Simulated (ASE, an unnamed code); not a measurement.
# Settings and their price: Σ7 (111) twist boundary in a MgS-YS solid solution (84 atoms)

The cell holds 84 atoms: 38 Mg, 42 S and 4 Y. Its edges and angles: a = 9.782 Å, b = 9.782 Å, c = 19.373 Å, α = 90.0°, β = 90.0°, γ = 120.0°. It derives from MgS and YS. Rock-salt MgS lattice (a = 5.2289 Å, the value set for the mixture); two grains turned against each other by 38.21 deg about [111]; 1 x 1 coincidence cells, 1 lattice periods a grain, two boundaries a cell, upper grain shifted by [0, 0] of the boundary cell and opened by 0.63 Å, no atom removed; 4 of 42 Mg sites given to Y at random (lattice constant by Vegard's rule between MgS and YS); not relaxed, displaced by a Gaussian of 0.02 Å. Regions: lower grain, 42 atoms (20 Mg, 21 S and 1 Y); upper grain, 42 atoms (18 Mg, 21 S and 3 Y).

Geometry: as built.

Reference run: Kohn-Sham DFT, PBE, PAW (set soft_2), plane waves (unnamed code), cutoff 420 eV, k-mesh 2×2×1, gaussian smearing of 0.05 eV.

| Item | Value |
| --- | --- |
| r.m.s. force component | 0.5968 eV/Å |
| pressure | 1.752 GPa |
| spacing of highest filled and lowest empty level | 0.0124 eV |
| SCF cycles | 14 |
| time | 38 s on 8 threads of Intel Xeon Platinum 8488C (Sapphire Rapids), shared host |

Variants, in no order:
A. k-mesh 3×3×2
B. support functions high
C. cutoff 350 eV
D. functional LDA

**Question.** Rank the variants by how far their forces lie from the reference's, least first.

B, C, A, D.

```csv
variant,"Δ force, r.m.s. (meV/Å)",share of r.m.s. force (%)
B. support functions high,0.093,0.0157
C. cutoff 350 eV,0.206,0.0345
A. k-mesh 3×3×2,27.1,4.54
D. functional LDA,55.2,9.26
```

[Logs are printed without paths, hosts, clocks, repeated set-up lines and the standing remarks that a program may print on its own settings, such as how far it seeks lower states.]

[Hosts, paths, dates, database ids (printed as entryN), source tags and the programs' standing remarks are cut or masked in the printed files.]
